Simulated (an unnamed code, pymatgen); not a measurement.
# Simulating diffraction from Ti₃Mo

Wanted: positions, intensities and indices of the lines of Ti3Mo. A made-up structure: cell and coordinates come from a PBE relaxation of a made-up starting structure.

Library: pymatgen 2026.9.24; kinematic powder X-ray diffraction, neutral independent atoms without anomalous dispersion, Lorentz-polarisation factor of an unpolarised beam without monochromator. For the neutron runs: kinematic powder neutron diffraction, constant wavelength, bound coherent scattering lengths of natural elements, Lorentz factor 1/(sin² θ cos θ), nuclear scattering alone.

## Run 1: Co Kα1 X-rays, λ = 1.78896 Å

File sample.cif:

```cif
data_sample
_cell_length_a 5.73484
_cell_length_b 5.73484
_cell_length_c 4.71135
_cell_angle_alpha 90.0000
_cell_angle_beta 90.0000
_cell_angle_gamma 120.0000
_space_group_name_H-M_alt 'P6_3/mmc'
_space_group_IT_number 194
loop_
_space_group_symop_operation_xyz
  'x,y,z'
  '-x,-y,-z'
  'x-y,x,z+1/2'
  '-x+y,-x,-z+1/2'
  '-y,x-y,z'
  'y,-x+y,-z'
  '-x,-y,z+1/2'
  'x,y,-z+1/2'
  '-x+y,-x,z'
  'x-y,x,-z'
  'y,-x+y,z+1/2'
  '-y,x-y,-z+1/2'
  '-y,-x,-z+1/2'
  'y,x,z+1/2'
  '-x,-x+y,-z'
  'x,x-y,z'
  '-x+y,y,-z+1/2'
  'x-y,-y,z+1/2'
  'y,x,-z'
  '-y,-x,z'
  'x,x-y,-z+1/2'
  '-x,-x+y,z+1/2'
  'x-y,-y,-z'
  '-x+y,y,z'
loop_
_atom_site_label
_atom_site_type_symbol
_atom_site_fract_x
_atom_site_fract_y
_atom_site_fract_z
_atom_site_occupancy
  Mo1 Mo 0.333333 0.666667 0.750000 1
  Ti1 Ti 0.16906 0.33813 0.250000 1
```

Contents of run.py:

```python
from pymatgen.analysis.diffraction.xrd import XRDCalculator
from pymatgen.io.cif import CifParser

s = CifParser("sample.cif", occupancy_tolerance=1.01).parse_structures(primitive=False)[0]
print(s.composition.formula, "|", len(s), "sites | density %.3f g/cm^3" % s.density)
calc = XRDCalculator(wavelength="CoKa1")
pat = calc.get_pattern(s, two_theta_range=(5, 90))
print("2theta      d       I   hkl x multiplicity")
for tt, d, i, hkls in zip(pat.x, pat.d_hkls, pat.y, pat.hkls):
    if i >= 2:
        print("%7.3f %7.4f %7.2f  " % (tt, d, i) + " ".join("(" + " ".join(map(str, h["hkl"])) + ")x%d" % h["multiplicity"] for h in hkls))
```

```console
$ python run.py
```

```text
Ti6 Mo2 | 8 sites | density 5.928 g/cm^3
2theta      d       I   hkl x multiplicity
 20.751  4.9665    7.75  (1 0 -1 0)x6
 30.341  3.4181   14.55  (1 0 -1 1)x12
 36.353  2.8674    6.58  (2 -1 -1 0)x6
 42.225  2.4833   24.57  (2 0 -2 0)x6
 44.632  2.3557   27.82  (0 0 0 2)x2
 48.055  2.1968  100.00  (2 0 -2 1)x12
 58.868  1.8202    3.44  (2 -1 -1 2)x12
 61.719  1.7438    5.07  (3 -1 -2 1)x24
 63.119  1.7090   14.23  (2 0 -2 2)x12
 77.202  1.4337   15.70  (4 -2 -2 0)x6
 84.739  1.3273   18.78  (2 0 -2 3)x12
```

Run time: 4.7 s on 4 threads of AMD EPYC 7R13 Processor (Zen 3), with other jobs on the host, peak memory 0.19 GiB.

11 lines are printed; the strongest is 201 at 48.05° (d = 2.197 Å).

## Run 2: neutrons of λ = 1.5402 Å

run.py:

```python
from pymatgen.analysis.diffraction.neutron import NDCalculator
from pymatgen.core import Lattice, Structure

s = Structure.from_spacegroup(
    "P6_3/mmc", Lattice.hexagonal(5.73484, 4.71135),
    ["Mo", "Ti"],
    [[1/3, 2/3, 0.75],
     [0.16906, 0.33813, 0.25]], tol=1e-3)
print(s.composition.formula, "|", len(s), "sites | density %.3f g/cm^3" % s.density)
calc = NDCalculator(wavelength=1.5402, debye_waller_factors={"Mo": 0.53, "Ti": 0.66})
pat = calc.get_pattern(s, two_theta_range=(5, 70))
from math import pi
print("  2theta        Q        d        I  hkl")
for tt, d, i, hkls in zip(pat.x, pat.d_hkls, pat.y, pat.hkls):
    if i >= 0.5:
        print(f"{tt:8.3f} {2 * pi / d:8.4f} {d:8.4f} {i:8.2f}  " + " ".join("(" + " ".join(map(str, h["hkl"])) + ")x%d" % h["multiplicity"] for h in hkls))
```

```console
$ python run.py
```

```text
Ti6 Mo2 | 8 sites | density 5.928 g/cm^3
  2theta        Q        d        I  hkl
  17.840   1.2651   4.9665    31.96  (1 0 -1 0)x6
  26.041   1.8382   3.4181   100.00  (1 0 -1 1)x12
  31.158   2.1912   2.8674    45.81  (2 -1 -1 0)x6
  36.133   2.5302   2.4833     1.05  (2 0 -2 0)x6
  38.163   2.6673   2.3557     1.26  (0 0 0 2)x2
  41.043   2.8602   2.1968     4.90  (2 0 -2 1)x12
  42.424   2.9521   2.1284    11.82  (1 0 -1 2)x12
  48.441   3.3472   1.8772    11.34  (3 -1 -2 0)x12
  50.059   3.4519   1.8202    37.27  (2 -1 -1 2)x12
  52.413   3.6031   1.7438    49.07  (3 -1 -2 1)x24
  53.565   3.6764   1.7090     0.97  (2 0 -2 2)x12
  55.443   3.7953   1.6555    15.54  (3 0 -3 0)x6
  61.901   4.1961   1.4974    19.66  (1 0 -1 3)x12
  63.279   4.2799   1.4681    14.11  (3 -1 -2 2)x24
  64.978   4.3825   1.4337     1.34  (4 -2 -2 0)x6
  67.983   4.5614   1.3775     5.07  (4 -1 -3 0)x12
  69.300   4.6388   1.3545    21.26  (3 0 -3 2)x12
```

It took 4.7 s on 4 threads of AMD EPYC 7R13 Processor (Zen 3), with other jobs on the host, peak memory 0.19 GiB.

17 lines are printed; the strongest is 101 at 26.04° (d = 3.418 Å).

**Reading.** The cell of run 1 is hexagonal, P6_3/mmc. In the true structure no condition holds for general hkl: the lattice is primitive. Further conditions: hhl: l=2n (conditions on zones mark glide planes, those on rows screw axes). Absences alone leave P31c, P-31c, P6_3mc, P-62c and P6_3/mmc; intensities must choose among them. pymatgen writes hexagonal indices with four numbers and prints one member of each family of equal d, which need not be the member that the centring allows; its multiplicities count absent members too.

[Logs are printed without paths, hosts, clocks, repeated set-up lines and the standing remarks that a program may print on its own settings, such as how far it seeks lower states.]

[A formula made up here can match a known compound.]
